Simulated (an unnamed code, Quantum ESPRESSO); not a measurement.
# Complex bands of PbSe, rock salt type, lattice constant set to 6.299 Å, part 2 of 4

Aim: how fast states decay in the gap of PbSe, rock salt type, lattice constant set to 6.299 Å.

Quantum ESPRESSO 7.5; plane-wave DFT, LDA, GBRV ultrasoft pseudopotentials; cross-check by the unnamed code with PAW datasets.

So far. Step 2 (SCF with pw.x): The run needed 10 iterations to bring the estimated error under 1e-09 Ry.

### Step 3. Complex bands with pwcond.x

Level of this step: complex band structure by pwcond; plane-wave DFT, LDA, GBRV ultrasoft pseudopotentials (Quantum ESPRESSO).

ikind = 0 solves one period of the crystal for all kz, real and complex, at each energy and k across. ewind and epsproj trim the two-dimensional plane-wave basis; nz1 sets the subslabs.

The input, cbs.in:

```
&inputcond
  outdir = './out'
  prefixl = 'scf'
  band_file = 'cbs'
  ikind = 0
  ewind = 4.0
  epsproj = 1e-05
  nz1 = 7
  energy0 = 7.44
  denergy = -0.24
/
4
  0.00000000 0.00000000 1.00000000
  0.50000000 0.00000000 1.00000000
  0.50000000 0.50000000 1.00000000
  0.25000000 0.00000000 1.00000000
40
```

Launch:

```console
> OMP_NUM_THREADS=1 mpirun -n 2 pwcond.x -in cbs.in > cbs.out
```

What it wrote:

```text
[banner, memory and clock lines left out]
Program PWCOND v.7.5 starts

          URL

     ./out/scf.save/

     IMPORTANT: XC functional enforced from input :
     Exchange-correlation= PZ
                           (   1   1   0   0   0   0   0)
     Any further DFT definition will be discarded
     Please, verify this is what you really want

     Check: negative core charge=   -0.000006

     negative rho (up, down):  2.710E-02 0.000E+00
     Reading collected, re-writing distributed wavefunctions

===== INPUT FILE containing the left lead =====

     GEOMETRY:

     lattice parameter (alat)  =       8.4170  a.u.
     the volume                =     843.2987 (a.u.)^3
     the cross section         =      70.8453 (a.u.)^2
     l of the unit cell        =       1.4142 (alat)
     number of atoms/cell      =            4
     number of atomic types    =            2

     crystal axes: (cart. coord. in units of alat)
               a(1) = (  1.0000  0.0000  0.0000 )
               a(2) = (  0.0000  1.0000  0.0000 )
               a(3) = (  0.0000  0.0000  1.4142 )

   Cartesian axes

     site n.     atom                  positions (alat units)
          1        Pb     tau(  1)=(  0.0000  0.0000  1.4142  )
          2        Se     tau(  2)=(  0.5000  0.5000  1.4142  )
          3        Pb     tau(  3)=(  0.5000  0.5000  0.7071  )
          4        Se     tau(  4)=(  0.0000  0.0000  0.7071  )

     nr1s                      =           36
     nr2s                      =           36
     nr3s                      =           48
     nr1sx                     =           36
     nr2sx                     =           36
     nr3sx                     =           48
     nr1                       =           40
     nr2                       =           40
     nr3                       =           54
     nr1x                      =           40
     nr2x                      =           40
     nr3x                      =           54

 _______________________________
  Radii of nonlocal spheres:

     type       ibeta     ang. mom.          radius (alat units)
       Pb         1         0                    0.2761
       Pb         2         0                    0.2761
       Pb         3         1                    0.2761
       Pb         4         1                    0.2761
       Pb         5         2                    0.2761
       Pb         6         2                    0.2761
       Se         1         0                    0.2148
       Se         2         0                    0.2148
       Se         3         1                    0.2148
       Se         4         1                    0.2148
       Se         5         2                    0.2148
       Se         6         2                    0.2148
----- General information -----

----- Complex band structure calculation -----

     nrx                       =           36
     nry                       =           36
     nz1                       =            7

     energy0               =         7.4E+00
     denergy               =        -2.4E-01
     nenergy               =         40
     ecut2d                =         4.0E+01
     ewind                 =         4.0E+00
     epsproj               =         1.0E-05

     number of k_|| points=    4
                       cryst. coord.
        k(    1) = (   0.0000000   0.0000000), wk =   0.2500000
        k(    2) = (   0.5000000   0.0000000), wk =   0.2500000
        k(    3) = (   0.5000000   0.5000000), wk =   0.2500000
        k(    4) = (   0.2500000   0.0000000), wk =   0.2500000
----- Information about left lead -----

     nocros                   =           36
     noins                    =           36
     norb                     =          108
     norbf                    =          108
     nrz                      =           48

      iorb      type   ibeta   ang. mom.   m       position (alat)
        1        1       1        0        1   taunew(   1)=(  0.0000  0.0000  0.0000)
        2        1       2        0        1   taunew(   2)=(  0.0000  0.0000  0.0000)
        3        1       3        1        1   taunew(   3)=(  0.0000  0.0000  0.0000)
        4        1       3        1        2   taunew(   4)=(  0.0000  0.0000  0.0000)
        5        1       3        1        3   taunew(   5)=(  0.0000  0.0000  0.0000)
        6        1       4        1        1   taunew(   6)=(  0.0000  0.0000  0.0000)
        7        1       4        1        2   taunew(   7)=(  0.0000  0.0000  0.0000)
        8        1       4        1        3   taunew(   8)=(  0.0000  0.0000  0.0000)
        9        1       5        2        1   taunew(   9)=(  0.0000  0.0000  0.0000)
       10        1       5        2        2   taunew(  10)=(  0.0000  0.0000  0.0000)
       11        1       5        2        3   taunew(  11)=(  0.0000  0.0000  0.0000)
       12        1       5        2        4   taunew(  12)=(  0.0000  0.0000  0.0000)
       13        1       5        2        5   taunew(  13)=(  0.0000  0.0000  0.0000)
       14        1       6        2        1   taunew(  14)=(  0.0000  0.0000  0.0000)
       15        1       6        2        2   taunew(  15)=(  0.0000  0.0000  0.0000)
       16        1       6        2        3   taunew(  16)=(  0.0000  0.0000  0.0000)
       17        1       6        2        4   taunew(  17)=(  0.0000  0.0000  0.0000)
       18        1       6        2        5   taunew(  18)=(  0.0000  0.0000  0.0000)
       19        2       1        0        1   taunew(  19)=(  0.5000  0.5000  0.0000)
       20        2       2        0        1   taunew(  20)=(  0.5000  0.5000  0.0000)
       21        2       3        1        1   taunew(  21)=(  0.5000  0.5000  0.0000)
       22        2       3        1        2   taunew(  22)=(  0.5000  0.5000  0.0000)
       23        2       3        1        3   taunew(  23)=(  0.5000  0.5000  0.0000)
       24        2       4        1        1   taunew(  24)=(  0.5000  0.5000  0.0000)
       25        2       4        1        2   taunew(  25)=(  0.5000  0.5000  0.0000)
       26        2       4        1        3   taunew(  26)=(  0.5000  0.5000  0.0000)
       27        2       5        2        1   taunew(  27)=(  0.5000  0.5000  0.0000)
       28        2       5        2        2   taunew(  28)=(  0.5000  0.5000  0.0000)
       29        2       5        2        3   taunew(  29)=(  0.5000  0.5000  0.0000)
       30        2       5        2        4   taunew(  30)=(  0.5000  0.5000  0.0000)
       31        2       5        2        5   taunew(  31)=(  0.5000  0.5000  0.0000)
       32        2       6        2        1   taunew(  32)=(  0.5000  0.5000  0.0000)
[...]
39        1       3        1        1   taunew(  39)=(  0.5000  0.5000  0.7071)
       40        1       3        1        2   taunew(  40)=(  0.5000  0.5000  0.7071)
       41        1       3        1        3   taunew(  41)=(  0.5000  0.5000  0.7071)
       42        1       4        1        1   taunew(  42)=(  0.5000  0.5000  0.7071)
       43        1       4        1        2   taunew(  43)=(  0.5000  0.5000  0.7071)
       44        1       4        1        3   taunew(  44)=(  0.5000  0.5000  0.7071)
       45        1       5        2        1   taunew(  45)=(  0.5000  0.5000  0.7071)
       46        1       5        2        2   taunew(  46)=(  0.5000  0.5000  0.7071)
       47        1       5        2        3   taunew(  47)=(  0.5000  0.5000  0.7071)
       48        1       5        2        4   taunew(  48)=(  0.5000  0.5000  0.7071)
       49        1       5        2        5   taunew(  49)=(  0.5000  0.5000  0.7071)
       50        1       6        2        1   taunew(  50)=(  0.5000  0.5000  0.7071)
       51        1       6        2        2   taunew(  51)=(  0.5000  0.5000  0.7071)
       52        1       6        2        3   taunew(  52)=(  0.5000  0.5000  0.7071)
       53        1       6        2        4   taunew(  53)=(  0.5000  0.5000  0.7071)
       54        1       6        2        5   taunew(  54)=(  0.5000  0.5000  0.7071)
       55        2       1        0        1   taunew(  55)=(  0.0000  0.0000  0.7071)
       56        2       2        0        1   taunew(  56)=(  0.0000  0.0000  0.7071)
       57        2       3        1        1   taunew(  57)=(  0.0000  0.0000  0.7071)
       58        2       3        1        2   taunew(  58)=(  0.0000  0.0000  0.7071)
       59        2       3        1        3   taunew(  59)=(  0.0000  0.0000  0.7071)
       60        2       4        1        1   taunew(  60)=(  0.0000  0.0000  0.7071)
       61        2       4        1        2   taunew(  61)=(  0.0000  0.0000  0.7071)
       62        2       4        1        3   taunew(  62)=(  0.0000  0.0000  0.7071)
       63        2       5        2        1   taunew(  63)=(  0.0000  0.0000  0.7071)
       64        2       5        2        2   taunew(  64)=(  0.0000  0.0000  0.7071)
       65        2       5        2        3   taunew(  65)=(  0.0000  0.0000  0.7071)
       66        2       5        2        4   taunew(  66)=(  0.0000  0.0000  0.7071)
       67        2       5        2        5   taunew(  67)=(  0.0000  0.0000  0.7071)
       68        2       6        2        1   taunew(  68)=(  0.0000  0.0000  0.7071)
       69        2       6        2        2   taunew(  69)=(  0.0000  0.0000  0.7071)
       70        2       6        2        3   taunew(  70)=(  0.0000  0.0000  0.7071)
       71        2       6        2        4   taunew(  71)=(  0.0000  0.0000  0.7071)
       72        2       6        2        5   taunew(  72)=(  0.0000  0.0000  0.7071)
       73        1       1        0        1   taunew(  73)=(  0.0000  0.0000  1.4142)
       74        1       2        0        1   taunew(  74)=(  0.0000  0.0000  1.4142)
       75        1       3        1        1   taunew(  75)=(  0.0000  0.0000  1.4142)
       76        1       3        1        2   taunew(  76)=(  0.0000  0.0000  1.4142)
       77        1       3        1        3   taunew(  77)=(  0.0000  0.0000  1.4142)
       78        1       4        1        1   taunew(  78)=(  0.0000  0.0000  1.4142)
       79        1       4        1        2   taunew(  79)=(  0.0000  0.0000  1.4142)
       80        1       4        1        3   taunew(  80)=(  0.0000  0.0000  1.4142)
       81        1       5        2        1   taunew(  81)=(  0.0000  0.0000  1.4142)
       82        1       5        2        2   taunew(  82)=(  0.0000  0.0000  1.4142)
       83        1       5        2        3   taunew(  83)=(  0.0000  0.0000  1.4142)
       84        1       5        2        4   taunew(  84)=(  0.0000  0.0000  1.4142)
       85        1       5        2        5   taunew(  85)=(  0.0000  0.0000  1.4142)
       86        1       6        2        1   taunew(  86)=(  0.0000  0.0000  1.4142)
       87        1       6        2        2   taunew(  87)=(  0.0000  0.0000  1.4142)
       88        1       6        2        3   taunew(  88)=(  0.0000  0.0000  1.4142)
       89        1       6        2        4   taunew(  89)=(  0.0000  0.0000  1.4142)
       90        1       6        2        5   taunew(  90)=(  0.0000  0.0000  1.4142)
       91        2       1        0        1   taunew(  91)=(  0.5000  0.5000  1.4142)
       92        2       2        0        1   taunew(  92)=(  0.5000  0.5000  1.4142)
       93        2       3        1        1   taunew(  93)=(  0.5000  0.5000  1.4142)
       94        2       3        1        2   taunew(  94)=(  0.5000  0.5000  1.4142)
       95        2       3        1        3   taunew(  95)=(  0.5000  0.5000  1.4142)
       96        2       4        1        1   taunew(  96)=(  0.5000  0.5000  1.4142)
       97        2       4        1        2   taunew(  97)=(  0.5000  0.5000  1.4142)
       98        2       4        1        3   taunew(  98)=(  0.5000  0.5000  1.4142)
       99        2       5        2        1   taunew(  99)=(  0.5000  0.5000  1.4142)
      100        2       5        2        2   taunew( 100)=(  0.5000  0.5000  1.4142)
      101        2       5        2        3   taunew( 101)=(  0.5000  0.5000  1.4142)
      102        2       5        2        4   taunew( 102)=(  0.5000  0.5000  1.4142)
      103        2       5        2        5   taunew( 103)=(  0.5000  0.5000  1.4142)
      104        2       6        2        1   taunew( 104)=(  0.5000  0.5000  1.4142)
      105        2       6        2        2   taunew( 105)=(  0.5000  0.5000  1.4142)
      106        2       6        2        3   taunew( 106)=(  0.5000  0.5000  1.4142)
      107        2       6        2        4   taunew( 107)=(  0.5000  0.5000  1.4142)
      108        2       6        2        5   taunew( 108)=(  0.5000  0.5000  1.4142)
 ngper, shell number =          221          32
 ngper, n2d =          221         121
---  E-Ef =    7.4400000  k =    0.0000000   0.0000000
---  ie =          1  ik =          1
 Nchannels of the left tip =            2
 Right moving states:
   k1(2pi/a)   k2(2pi/a)   E-Ef (eV)
   0.2212233   0.0000000   7.4400000
   0.2212233   0.0000000   7.4400000
 Left moving states:
   k1(2pi/a)   k2(2pi/a)   E-Ef (eV)
  -0.2212233   0.0000000   7.4400000
  -0.2212233   0.0000000   7.4400000

---  E-Ef =    7.2000000  k =    0.0000000   0.0000000
---  ie =          2  ik =          1
 Nchannels of the left tip =            2
 Right moving states:
   k1(2pi/a)   k2(2pi/a)   E-Ef (eV)
   0.1761872   0.0000000   7.2000000
   0.1761872   0.0000000   7.2000000
 Left moving states:
   k1(2pi/a)   k2(2pi/a)   E-Ef (eV)
  -0.1761872   0.0000000   7.2000000
  -0.1761872   0.0000000   7.2000000
[... further energies and points left out ...]
---  E-Ef =   -1.6800000  k =    0.2500000   0.0000000
---  ie =         39  ik =          4
 Nchannels of the left tip =            4
 Right moving states:
   k1(2pi/a)   k2(2pi/a)   E-Ef (eV)
   0.1181478   0.0000000  -1.6800000
   0.3063080   0.0000000  -1.6800000
   0.4888212  -0.0000000  -1.6800000
   0.4937882  -0.0000000  -1.6800000
 Left moving states:
   k1(2pi/a)   k2(2pi/a)   E-Ef (eV)
  -0.1181478   0.0000000  -1.6800000
  -0.3063080   0.0000000  -1.6800000
  -0.4888212   0.0000000  -1.6800000
  -0.4937882   0.0000000  -1.6800000

---  E-Ef =   -1.9200000  k =    0.2500000   0.0000000
---  ie =         40  ik =          4
 Nchannels of the left tip =            3
 Right moving states:
   k1(2pi/a)   k2(2pi/a)   E-Ef (eV)
   0.1606136   0.0000000  -1.9200000
   0.3399429   0.0000000  -1.9200000
   0.4327217   0.0000000  -1.9200000
 Left moving states:
   k1(2pi/a)   k2(2pi/a)   E-Ef (eV)
  -0.1606136   0.0000000  -1.9200000
  -0.3399429   0.0000000  -1.9200000
  -0.4327217   0.0000000  -1.9200000

Note: The following floating-point exceptions are signalling: IEEE_UNDERFLOW_FLAG IEEE_DENORMAL
Note: The following floating-point exceptions are signalling: IEEE_UNDERFLOW_FLAG IEEE_DENORMAL
```

This step gave:

| Property | Result |
| --- | --- |
| peak of the smallest κ at the zone centre | 0.124 Å⁻¹ |
| energy of the peak at the zone centre | 0.48 eV |
| peak of the smallest κ at (1/2, 0) | 0.058 Å⁻¹ |
| peak of the smallest κ at (1/2, 1/2) | 0.118 Å⁻¹ |
| peak of the smallest κ at (1/4, 0) | 0.106 Å⁻¹ |

K across = (0, 0) in the cell's reciprocal vectors; values within 0.0025 1/Å of each other count once, columns are sorted by size at each energy, a dash where no further value was kept. Table of Im kz of the slowest decaying states by energy, zero at the highest filled level of the SCF mesh:

| energy (eV) | decay 1 (Å⁻¹) | decay 2 (Å⁻¹) | decay 3 (Å⁻¹) |
| --- | --- | --- | --- |
| -1.92 | 0.187 | 1.07 | 1.38 |
| -1.44 | 0.041 | 1.02 | 1.31 |
| -0.96 | 0.336 | 0.965 | 1.25 |
| -0.48 | 0.05 | 0.458 | 0.902 |
| -0.24 | 0.09 | 0.504 | 0.866 |
| 0.00 | 0.109 | 0.548 | 0.824 |
| 0.24 | 0.119 | 0.599 | 0.769 |
| 0.72 | 0.124 | 0.672 | 1.01 |
| 1.20 | 0.109 | 0.651 | 0.934 |
| 1.68 | 0.068 | 0.623 | 0.85 |
| 2.16 | 0.586 | 0.758 | 1.79 |
| 2.64 | 0.54 | 0.654 | 1.65 |
| 2.88 | 0.512 | 0.596 | 1.58 |
| 3.36 | 0.444 | 0.457 | 1.45 |
| 3.84 | 0.252 | 0.348 | 1.34 |
| 4.32 | 0.143 | 1.24 | 1.35 |
| 4.80 | 0.075 | 0.216 | 1.14 |
| 5.28 | 0.078 | 0.109 | 0.239 |
| 5.76 | 0.068 | 0.124 | 0.218 |
| 6.00 | 0.118 | 0.128 | 0.197 |
| 6.48 | 0.124 | 0.129 | 0.174 |
| 6.96 | 0.083 | 0.118 | 0.209 |
| 7.44 | 0.115 | 0.144 | 0.234 |

K across = (0, 0) in the cell's reciprocal vectors. Re kz of states that move upwards against energy, zero at the highest filled level of the SCF mesh:

| energy (eV) | channel 1 (Å⁻¹) | channel 2 (Å⁻¹) | channel 3 (Å⁻¹) | channel 4 (Å⁻¹) |
| --- | --- | --- | --- | --- |
| -1.92 | -0.419 | -0.419 | 0.425 | - |
| -1.20 | -0.486 | 0.134 | - | - |
| -0.48 | - | - | - | - |
| 0.00 | - | - | - | - |
| 0.72 | - | - | - | - |
| 1.44 | - | - | - | - |
| 2.16 | -0.309 | 0.470 | - | - |
| 2.88 | -0.428 | -0.222 | - | - |
| 3.36 | -0.372 | -0.172 | - | - |
| 4.08 | -0.290 | -0.0918 | 0.0956 | - |
| 4.80 | -0.360 | -0.360 | -0.201 | 0.478 |
| 5.52 | -0.326 | -0.0739 | - | - |
| 6.00 | -0.218 | - | - | - |
| 6.72 | -0.0293 | - | - | - |
| 7.44 | 0.221 | 0.221 | - | - |

K across = (1/2, 0) in the cell's reciprocal vectors; values within 0.0025 1/Å of each other count once, columns are sorted by size at each energy, a dash where no further value was kept. The Im kz of the slowest decaying states by energy, zero at the highest filled level of the SCF mesh:

| energy (eV) | decay 1 (Å⁻¹) | decay 2 (Å⁻¹) | decay 3 (Å⁻¹) |
| --- | --- | --- | --- |
| -1.92 | 0.593 | 0.638 | 1.82 |
| -1.68 | 0.515 | 0.582 | 1.8 |
| -1.20 | 0.152 | 0.443 | 1.75 |
| -0.96 | 0.054 | 0.226 | 0.348 |
| -0.72 | 0.101 | 0.207 | 0.358 |
| -0.24 | 0.157 | 0.43 | 1.66 |
| 0.00 | 0.007 | 0.181 | 0.437 |
| 0.24 | 0.058 | 0.187 | 0.435 |
| 0.72 | 0.158 | 0.405 | 1.57 |
| 0.96 | 0.141 | 0.378 | 1.55 |
| 1.20 | 0.123 | 0.339 | 1.53 |
| 1.68 | 0.065 | 0.182 | 0.192 |
| 1.92 | 0.237 | 1.46 | 1.70 |
| 2.16 | 0.273 | 1.44 | 1.69 |
| 2.64 | 0.264 | 0.317 | 1.39 |
| 2.88 | 0.312 | 0.329 | 1.37 |
| 3.36 | 0.34 | 0.368 | 1.32 |
| 3.60 | 0.339 | 0.384 | 1.29 |
| 3.84 | 0.336 | 0.395 | 1.27 |
| 4.32 | 0.317 | 0.407 | 1.22 |
| 4.56 | 0.1 | 0.299 | 0.409 |
| 4.80 | 0.164 | 0.269 | 0.408 |
| 5.28 | 0.23 | 0.4 | 1.10 |
| 5.52 | 0.231 | 0.393 | 1.07 |
| 5.76 | 0.229 | 0.384 | 1.04 |
| 6.24 | 0.215 | 0.359 | 0.978 |
| 6.48 | 0.204 | 0.343 | 0.943 |
| 6.72 | 0.189 | 0.325 | 0.908 |
| 7.20 | 0.141 | 0.279 | 0.83 |
| 7.44 | 0.111 | 0.249 | 0.789 |

K across = (1/2, 1/2) in the cell's reciprocal vectors; values within 0.0025 1/Å of each other count once, columns are sorted by size at each energy, a dash where no further value was kept. The Im kz of the slowest decaying states by energy, zero at the highest filled level of the SCF mesh:

| energy (eV) | decay 1 (Å⁻¹) | decay 2 (Å⁻¹) | decay 3 (Å⁻¹) |
| --- | --- | --- | --- |
| -1.92 | 0.324 | 1.18 | 1.82 |
| -1.68 | 0.359 | 1.16 | 1.81 |
| -1.20 | 0.408 | 1.12 | 1.78 |
| -0.96 | 0.425 | 1.10 | 1.77 |
| -0.72 | 0.438 | 1.08 | 1.75 |
| -0.24 | 0.081 | 0.454 | 1.04 |
| 0.00 | 0.101 | 0.459 | 1.02 |
| 0.24 | 0.112 | 0.461 | 0.997 |
| 0.72 | 0.118 | 0.46 | 0.947 |
| 0.96 | 0.114 | 0.457 | 0.921 |
| 1.20 | 0.105 | 0.452 | 0.894 |
| 1.68 | 0.066 | 0.437 | 0.834 |
| 1.92 | 0.427 | 0.802 | 1.57 |
| 2.16 | 0.414 | 0.768 | 1.55 |
| 2.64 | 0.383 | 0.693 | 1.52 |
| 2.88 | 0.362 | 0.651 | 1.50 |
| 3.36 | 0.306 | 0.555 | 1.46 |
| 3.60 | 0.262 | 0.501 | 1.44 |
| 3.84 | 0.191 | 0.443 | 1.42 |
| 4.32 | 0.329 | 1.38 | 1.53 |
| 4.56 | 0.275 | 1.36 | 1.52 |
| 4.80 | 0.218 | 1.34 | 1.51 |
| 5.28 | 0.029 | 1.30 | 1.51 |
| 5.52 | 0.085 | 1.27 | 1.51 |
| 5.76 | 0.113 | 0.158 | 1.25 |
| 6.24 | 0.149 | 0.343 | 1.20 |
| 6.48 | 0.162 | 0.395 | 1.18 |
| 6.72 | 0.171 | 0.437 | 1.15 |
| 7.20 | 0.184 | 0.499 | 1.10 |
| 7.44 | 0.199 | 0.524 | 1.07 |

K across = (1/4, 0) in the cell's reciprocal vectors; values within 0.0025 1/Å of each other count once, columns are sorted by size at each energy, a dash where no further value was kept. Table of Im kz of the slowest decaying states by energy, zero at the highest filled level of the SCF mesh:

| energy (eV) | decay 1 (Å⁻¹) | decay 2 (Å⁻¹) | decay 3 (Å⁻¹) |
| --- | --- | --- | --- |
| -1.92 | 0.074 | 0.934 | 0.95 |
| -1.44 | 0.865 | 0.883 | 1.48 |
| -0.96 | 0.066 | 0.236 | 0.778 |
| -0.48 | 0.024 | 0.281 | 0.526 |
| -0.24 | 0.076 | 0.383 | 0.58 |
| 0.00 | 0.096 | 0.519 | 0.583 |
| 0.24 | 0.104 | 0.517 | 0.58 |
| 0.72 | 0.101 | 0.495 | 0.562 |
| 1.20 | 0.064 | 0.453 | 0.53 |
| 1.68 | 0.388 | 0.483 | 1.09 |
| 2.16 | 0.272 | 0.413 | 1.02 |
| 2.64 | 0.073 | 0.28 | 0.294 |
| 2.88 | 0.152 | 0.313 | 0.901 |
| 3.36 | 0.073 | 0.309 | 0.333 |
| 3.84 | 0.258 | 0.327 | 0.35 |
| 4.32 | 0.062 | 0.263 | 0.303 |
| 4.80 | 0.148 | 0.254 | 0.345 |
| 5.28 | 0.07 | 0.196 | 0.327 |
| 5.76 | 0.13 | 0.173 | 0.258 |
| 6.00 | 0.153 | 0.203 | 0.271 |
| 6.48 | 0.042 | 0.212 | 0.251 |
| 6.96 | 0.1 | 0.11 | 0.119 |
| 7.44 | 0.123 | 0.13 | 0.271 |

(Part 2 of 4 ends here.)

[Logs are printed without paths, hosts, clocks, repeated set-up lines and the standing remarks that a program may print on its own settings, such as how far it seeks lower states.]

[Hosts, paths, dates, database ids (printed as entryN), source tags and the programs' standing remarks are cut or masked in the printed files.]

[Maps of the electrostatic potential energy from the unnamed code leave out the sawtooth potential of an applied field or a dipole correction, so their vacuum need not be flat; planar profiles and work functions include it.]
